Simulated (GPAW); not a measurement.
**Work function of O/Ir(100) at several levels**

How far do functional and basis move the work function of O/Ir(100)?

Program: GPAW 26.7.0. Level of theory: GPAW, PAW setups; slab in vacuum, relaxation, in the first sound run; inputs show where later runs differ. Results are calculated unless marked as measured.

Report form: the programs' logs are mostly left out.

### Step 1. The starting structure

The cell holds 5 atoms: 4 Ir and 1 O. Its edges and angles: a = 2.715 Å, b = 2.715 Å, c = 24.534 Å, α = 90.0°, β = 90.0°, γ = 90.0°. Vacuum lies along c.

As a file:

```
Ir O
1.0
     2.71529    0.00000    0.00000
     0.00000    2.71529    0.00000
     0.00000    0.00000   24.53363
Ir O
4 1
Direct
  0.50000 0.50000 0.36684
  0.00000 0.00000 0.44510
  0.50000 0.50000 0.52336
  0.00000 0.00000 0.60162
  0.50000 0.50000 0.63316
```

### Step 2. Relaxing the atoms

The atoms are relaxed first, since the surface dipole, and with it the work function, follows the positions of the outer layers. The lowest 2 atoms are held at bulk positions and keep their forces.

run.py

```python
import json
import numpy as np
from ase import Atoms
from ase.constraints import FixAtoms
from ase.optimize import BFGS
from gpaw import GPAW, PW

slab = Atoms(
    ['Ir', 'Ir', 'Ir', 'Ir', 'O'],
    positions=[
        [1.35765, 1.35765, 9.00000],
        [0.00000, 0.00000, 10.92000],
        [1.35765, 1.35765, 12.84000],
        [0.00000, 0.00000, 14.76000],
        [1.35765, 1.35765, 15.53363]],
    cell=[[2.71529, 0.0, 0.0], [0.0, 2.71529, 0.0], [0.0, 0.0, 24.53363]],
    pbc=[True, True, False])

slab.calc = GPAW(mode=PW(500), xc='PBE', kpts={'size': (12, 12, 1), 'gamma': True},
                 occupations={'name': 'fermi-dirac', 'width': 0.1}, nbands='160%',
                 convergence={'density': 1e-05}, maxiter=200,
                 poissonsolver={'dipolelayer': 'xy'},
                 symmetry={'tolerance': 1e-3, 'extra_ids': [1, 1, 0, 0, 0]}, txt='slab.txt')
result = {}
slab.set_constraint(FixAtoms([0, 1]))
path = []
opt = BFGS(slab, maxstep=0.2)
opt.attach(lambda: path.append((slab.get_potential_energy(), slab.positions.tolist(), slab.get_forces().tolist())))
result['relaxed'] = bool(opt.run(fmax=0.03, steps=40))
result['path'] = path
energy = slab.get_potential_energy()
fermi = slab.calc.get_fermi_level()
v = slab.calc.get_electrostatic_potential().mean((0, 1)) - fermi
n = slab.calc.get_pseudo_density().mean((0, 1))
L = slab.cell[2, 2]
z = np.arange(len(v)) * L / len(v)
low, high = slab.positions[:, 2].min(), slab.positions[:, 2].max()
below, above = np.interp([low - 6.8, high + 6.8], z, v)
slopes = [np.interp(x, z, np.gradient(v, z)) for x in (low - 6.8, high + 6.8)]
eps = np.array([[slab.calc.get_eigenvalues(k, s) for k in range(len(slab.calc.get_ibz_k_points()))]
                for s in range(slab.calc.get_number_of_spins())]) - fermi
top, bottom = eps[eps < 0].max(), eps[eps > 0].min()
dipole = slab.get_dipole_moment()[2]
print(f'energy {energy:.4f} eV, Fermi level {fermi:.4f} eV, dipole {dipole:.5f} e A')
print(f'potential 6.8 A off the faces, from the Fermi level: lower {below:.4f} eV, upper {above:.4f} eV')
print(f'slope of the potential there: lower {slopes[0]:.5f}, upper {slopes[1]:.5f} eV/A')
print(f'nearest levels on the mesh: {top:.4f} and {bottom:.4f} eV')
print('magnetic moment', round(slab.get_magnetic_moment(), 3))
result.update(energy=energy, fermi=fermi, dipole=dipole, below=below, above=above, slopes=slopes, edges=[top, bottom],
              z=z.tolist(), v=v.tolist(), n=n.tolist(), positions=slab.positions.tolist(),
              forces=slab.get_forces(apply_constraint=False).tolist(), moments=slab.get_magnetic_moments().tolist())
json.dump(result, open('result.json', 'w'))
```

The run is started by

```sh
> OMP_NUM_THREADS=1 OPENBLAS_NUM_THREADS=1 python run.py
```

Wall time 33 min (1 thread of Arm Neoverse V1, shared host); peak memory 0.32 GiB.

This run has no spin polarisation, although Ir can carry a moment.

Relaxation path:

```
step  energy less that of the first step (eV)  largest force (eV/Å)
   1                                   0.0000                4.0319
   2                                  -0.3228                3.4737
   3                                  -0.7856                1.3409
   4                                  -0.8115                0.5801
   5                                  -0.8251                0.5901
   6                                  -0.8923                0.6576
   7                                  -0.9182                0.4449
   8                                  -0.9229                0.2818
   9                                  -0.9259                0.1102
  10                                  -0.9263                0.0595
  11                                  -0.9265                0.0031
```

The atoms that moved most (Å):

```
atom     dx     dy     dz  length
  O5  0.000  0.000  0.429   0.429
 Ir3  0.000  0.000  0.049   0.049
 Ir4  0.000  0.000  0.034   0.034
```

The relaxed structure:

```xyz
5
Lattice="2.7153 0.0000 0.0000 0.0000 2.7153 0.0000 0.0000 0.0000 24.5336" Properties=species:S:1:pos:R:3
Ir    1.3576    1.3576    9.0000
Ir    0.0000    0.0000   10.9200
Ir    1.3576    1.3576   12.8892
Ir    0.0000    0.0000   14.7940
O     1.3576    1.3576   15.9626
```

This step gave:

```
dipole along the normal                    : -0.05011 e·Å
levels nearest the Fermi level on the mesh : -0.01450, 0.01101 eV from the Fermi level
upper work function                        : 6.804 eV
lower work function                        : 5.577 eV
```

The electrostatic potential energy of an electron (without an applied field's), less the Fermi level, planar mean oscillates, so the rows of the table below give means over windows of 1.92 Å about each position, cut where the curve ends. Its maxima inside the range that stand out by 2 % of the span (Å: eV): 10.0: -4.31, 11.9: -4.08, 13.8: -5.06, 15.6: -9.12. Its minima: 9.0: -26.0, 10.9: -26.6, 12.9: -26.6, 14.8: -27.3, 15.9: -11.9.

Table of electrostatic potential energy of an electron (without an applied field's), less the Fermi level, planar mean by z; means over each step:

z (Å), electrostatic potential energy of an electron (without an applied field's), less the Fermi level, planar mean (eV) and a bar from the least value:
```
     0.96        5.6 ############################
     2.88        5.6 ############################
     4.80        5.6 ############################
     6.72        5.2 ############################
     8.64      -12.1 #####
    10.56      -14.7 #
    12.48      -14.6 #
    14.40      -15.5 
    16.32       -2.2 ##################
    18.24        6.8 ##############################
    20.16        6.8 ##############################
    22.08        6.8 ##############################
    24.00        6.8 ##############################
```

The pseudo valence density, planar mean oscillates, so the rows of the table below give means over windows of 1.92 Å about each position, cut where the curve ends. Its maxima inside the range that stand out by 2 % of the span (Å: e/Å³): 9.0: 1.99, 10.9: 2.00, 12.8: 1.98, 14.8: 1.98, 15.9: 1.02. Its minima: 10.0: 0.491, 11.9: 0.459, 13.8: 0.509, 15.5: 0.821.

The pseudo valence density, planar mean by z; means over each step:

```
z (Å)  pseudo valence density, planar mean (e/Å³)
 4.80                                      8.6e-5
 6.72                                      0.0162
 8.64                                       0.939
10.56                                        1.06
12.48                                        1.04
14.40                                        1.08
16.32                                       0.526
18.24                                     0.00233
20.16                                      4.0e-6
```

The relaxation lowered the energy of the cell by 0.927 eV (energies extrapolated to zero smearing; the optimiser's log prints free energies). The largest force left on a free atom is 0.0031 eV/Å.

### Step 3. Plane waves, PBE

With the geometry fixed, the planar mean of the potential gives the vacuum level on each side.

This step: GPAW, PAW setups; slab in vacuum (GPAW 26.7.0).

run.py: that of step 2 with these lines changed.

```diff
@@ -3,4 +3,2 @@
 from ase import Atoms
-from ase.constraints import FixAtoms
-from ase.optimize import BFGS
 from gpaw import GPAW, PW
@@ -12,5 +10,5 @@
         [0.00000, 0.00000, 10.92000],
-        [1.35765, 1.35765, 12.84000],
-        [0.00000, 0.00000, 14.76000],
-        [1.35765, 1.35765, 15.53363]],
+        [1.35765, 1.35765, 12.88919],
+        [0.00000, -0.00000, 14.79403],
+        [1.35765, 1.35765, 15.96263]],
     cell=[[2.71529, 0.0, 0.0], [0.0, 2.71529, 0.0], [0.0, 0.0, 24.53363]],
@@ -22,10 +20,4 @@
                  poissonsolver={'dipolelayer': 'xy'},
-                 symmetry={'tolerance': 1e-3, 'extra_ids': [1, 1, 0, 0, 0]}, txt='slab.txt')
+                 symmetry={'tolerance': 1e-3}, txt='slab.txt')
 result = {}
-slab.set_constraint(FixAtoms([0, 1]))
-path = []
-opt = BFGS(slab, maxstep=0.2)
-opt.attach(lambda: path.append((slab.get_potential_energy(), slab.positions.tolist(), slab.get_forces().tolist())))
-result['relaxed'] = bool(opt.run(fmax=0.03, steps=40))
-result['path'] = path
 energy = slab.get_potential_energy()
```

The job ended after 4 min (1 thread; peak memory 0.31 GiB).

Numbers from this step:

| Quantity | Value |
| --- | --- |
| dipole along the normal | -0.05030 e·Å |
| levels nearest the Fermi level on the mesh | -0.01464, 0.01092 eV from the Fermi level |

The electrostatic potential energy of an electron (without an applied field's), less the Fermi level, planar mean oscillates, so the rows of the table below give means over windows of 1.92 Å about each position, cut where the curve ends. Its maxima inside the range that stand out by 2 % of the span (Å: eV): 10.0: -4.31, 11.9: -4.08, 13.8: -5.06, 15.6: -9.12. Its minima: 9.0: -26.0, 10.9: -26.6, 12.9: -26.6, 14.8: -27.3, 15.9: -11.9.

Table of electrostatic potential energy of an electron (without an applied field's), less the Fermi level, planar mean by z; means over each step:

```
z (Å)  electrostatic potential energy of an electron (without an applied field's), less the Fermi level, planar mean (eV)
 0.96                                                                                                                5.64
 2.88                                                                                                                5.58
 4.80                                                                                                                5.57
 6.72                                                                                                                5.19
 8.64                                                                                                               -12.1
10.56                                                                                                               -14.7
12.48                                                                                                               -14.6
14.40                                                                                                               -15.5
16.32                                                                                                               -2.21
18.24                                                                                                                6.77
20.16                                                                                                                6.80
22.08                                                                                                                6.80
24.00                                                                                                                6.76
```

The pseudo valence density, planar mean oscillates, so the rows of the table below give means over windows of 1.92 Å about each position, cut where the curve ends. Its maxima inside the range that stand out by 2 % of the span (Å: e/Å³): 9.0: 1.99, 10.9: 2.00, 12.8: 1.98, 14.8: 1.98, 15.9: 1.02. Its minima: 10.0: 0.491, 11.9: 0.459, 13.8: 0.509, 15.5: 0.821.

The pseudo valence density, planar mean by z; means over each step:

z (Å), pseudo valence density, planar mean (e/Å³) and a bar:
```
     4.80       0.00 
     6.72       0.02 
     8.64       0.94 ##########################
    10.56       1.06 #############################
    12.48       1.04 #############################
    14.40       1.08 ##############################
    16.32       0.53 ###############
    18.24       0.00 
    20.16       0.00
```

Force by atom:

```
atom  x (eV/Å)  y (eV/Å)  z (eV/Å)   size
 Ir1     0.000     0.000     0.868  0.868
 Ir2     0.000     0.000    -0.909  0.909
 Ir3     0.000     0.000    -0.003  0.003
 Ir4     0.000     0.000     0.004  0.004
  O5     0.000     0.000    -0.006  0.006
```

The potential is flat to 7.9e-4 eV/Å where it is read, so the vacuum is wide enough.

### Step 4. Self-consistent run: xc = "revPBE"

The same geometry under revPBE, to see how far the functional moves the levels against the vacuum.

run.py: that of step 3 with these lines changed.

```diff
@@ -16,3 +16,3 @@
 
-slab.calc = GPAW(mode=PW(500), xc='PBE', kpts={'size': (12, 12, 1), 'gamma': True},
+slab.calc = GPAW(mode=PW(500), xc='revPBE', kpts={'size': (12, 12, 1), 'gamma': True},
                  occupations={'name': 'fermi-dirac', 'width': 0.1}, nbands='160%',
```

The job ended after 3.8 min (1 thread; peak memory 0.32 GiB).

Numbers from this step:

```yaml
dipole_along_the_normal: -0.04983 e·Å
levels_nearest_the_fermi_level_on_the_mesh: -0.01601, 0.01086 eV from the Fermi level
upper_work_function: 6.662 eV
lower_work_function: 5.447 eV
```

The electrostatic potential energy of an electron (without an applied field's), less the Fermi level, planar mean oscillates, so the rows of the table below give means over windows of 1.92 Å about each position, cut where the curve ends. Its maxima inside the range that stand out by 2 % of the span (Å: eV): 10.0: -4.37, 11.9: -4.14, 13.8: -5.12, 15.6: -9.19. Its minima: 9.0: -26.1, 10.9: -26.7, 12.9: -26.6, 14.8: -27.4, 15.9: -12.0.

Table of electrostatic potential energy of an electron (without an applied field's), less the Fermi level, planar mean by z; means over each step:

```csv
z (Å),"electrostatic potential energy of an electron (without an applied field's), less the Fermi level, planar mean (eV)"
0.96,5.51
2.88,5.45
4.80,5.44
6.72,5.07
8.64,-12.2
10.56,-14.7
12.48,-14.7
14.40,-15.5
16.32,-2.31
18.24,6.63
20.16,6.66
22.08,6.66
24.00,6.62
```

The pseudo valence density, planar mean oscillates, so the rows of the table below give means over windows of 1.92 Å about each position, cut where the curve ends. Its maxima inside the range that stand out by 2 % of the span (Å: e/Å³): 9.0: 1.99, 10.9: 2.00, 12.8: 1.99, 14.8: 1.99, 15.9: 1.02. Its minima: 10.0: 0.490, 11.9: 0.458, 13.8: 0.509, 15.5: 0.821.

Table of pseudo valence density, planar mean by z; means over each step:

```
z (Å)  pseudo valence density, planar mean (e/Å³)
 4.80                                      8.7e-5
 6.72                                      0.0161
 8.64                                       0.939
10.56                                        1.06
12.48                                        1.04
14.40                                        1.08
16.32                                       0.526
18.24                                     0.00230
20.16                                      4.2e-6
```

Force by atom:

| atom | x (eV/Å) | y (eV/Å) | z (eV/Å) | size |
| --- | --- | --- | --- | --- |
| Ir1 | 0.000 | 0.000 | 0.700 | 0.700 |
| Ir2 | 0.000 | 0.000 | -0.894 | 0.894 |
| Ir3 | 0.000 | 0.000 | -0.020 | 0.020 |
| Ir4 | 0.000 | 0.000 | -0.009 | 0.009 |
| O5 | 0.000 | 0.000 | 0.170 | 0.170 |

The upper face's work function is 6.662 eV, against 6.804 eV in the first plane-wave PBE run at this geometry.

### Step 5. Self-consistent run: xc = "LDA"

The same geometry under LDA, to see how far the functional moves the levels against the vacuum.

run.py: that of step 4 with these lines changed.

```diff
@@ -16,3 +16,3 @@
 
-slab.calc = GPAW(mode=PW(500), xc='revPBE', kpts={'size': (12, 12, 1), 'gamma': True},
+slab.calc = GPAW(mode=PW(500), xc='LDA', kpts={'size': (12, 12, 1), 'gamma': True},
                  occupations={'name': 'fermi-dirac', 'width': 0.1}, nbands='160%',
```

Wall time 3.3 min (1 thread); peak memory 0.32 GiB.

Numbers from this step:

```yaml
dipole_along_the_normal: -0.05157 e·Å
levels_nearest_the_fermi_level_on_the_mesh: -0.009057, 0.004593 eV from the Fermi level
upper_work_function: 7.178 eV
lower_work_function: 5.920 eV
```

The upper face's work function is 7.178 eV, against 6.804 eV in the first plane-wave PBE run at this geometry.

### Step 6. OptPBE vdW: xc = "optPBE-vdW"

The same geometry under optPBE-vdW, to see how far the functional moves the levels against the vacuum (the van der Waals functionals take revPBE setups).

run.py: that of step 5 with these lines changed.

```diff
@@ -16,3 +16,3 @@
 
-slab.calc = GPAW(mode=PW(500), xc='LDA', kpts={'size': (12, 12, 1), 'gamma': True},
+slab.calc = GPAW(mode=PW(500), xc='optPBE-vdW', kpts={'size': (12, 12, 1), 'gamma': True},
                  occupations={'name': 'fermi-dirac', 'width': 0.1}, nbands='160%',
```

It took 3.9 min on 1 thread; peak memory 0.46 GiB.

This step gave:

| Property | Result |
| --- | --- |
| dipole along the normal | -0.05641 e·Å |
| levels nearest the Fermi level on the mesh | -0.02550, 0.009296 eV from the Fermi level |
| upper work function | 7.114 eV |
| lower work function | 5.738 eV |

Electrostatic potential energy of an electron (without an applied field's), less the Fermi level, planar mean against z:

z (Å), electrostatic potential energy of an electron (without an applied field's), less the Fermi level, planar mean (eV) and a bar from the least value:
```
      0.0        6.4 #############################
      0.5        5.7 #############################
      1.0        5.7 #############################
      1.5        5.7 #############################
      2.0        5.7 #############################
      2.5        5.7 #############################
      3.0        5.7 #############################
      3.5        5.7 #############################
      4.0        5.7 #############################
      4.5        5.7 #############################
      5.0        5.7 #############################
      5.5        5.7 #############################
      6.0        5.7 #############################
      6.5        5.6 #############################
      7.0        5.4 ############################
      7.5        4.4 ############################
      8.0        0.7 ########################
      8.5      -11.9 #############
      9.0      -25.8 
      9.5      -12.8 ############
     10.0       -4.5 ###################
     10.5      -16.1 #########
     11.0      -25.9 
     11.5      -10.5 ##############
     12.0       -4.5 ###################
     12.5      -17.3 ########
     13.0      -25.6 
     13.5      -10.0 ##############
     14.0       -6.2 ##################
     14.5      -21.3 ####
     15.0      -24.2 ##
     15.5       -9.7 ###############
     16.0      -10.9 ##############
     16.5        3.1 ##########################
     17.0        6.5 #############################
     17.5        7.0 ##############################
     18.0        7.1 ##############################
     18.5        7.1 ##############################
     19.0        7.1 ##############################
     19.5        7.1 ##############################
     20.0        7.1 ##############################
     20.5        7.1 ##############################
     21.0        7.1 ##############################
     21.5        7.1 ##############################
     22.0        7.1 ##############################
     22.5        7.1 ##############################
     23.0        7.1 ##############################
     23.5        7.1 ##############################
     24.0        7.1 ##############################
```

The upper face's work function is 7.114 eV, against 6.804 eV in the first plane-wave PBE run at this geometry.

(Part 1 of 2 ends here.)

[Logs are printed without paths, hosts, clocks, repeated set-up lines and the standing remarks that a program may print on its own settings, such as how far it seeks lower states.]

[Hosts, paths, dates, database ids (printed as entryN), source tags and the programs' standing remarks are cut or masked in the printed files.]
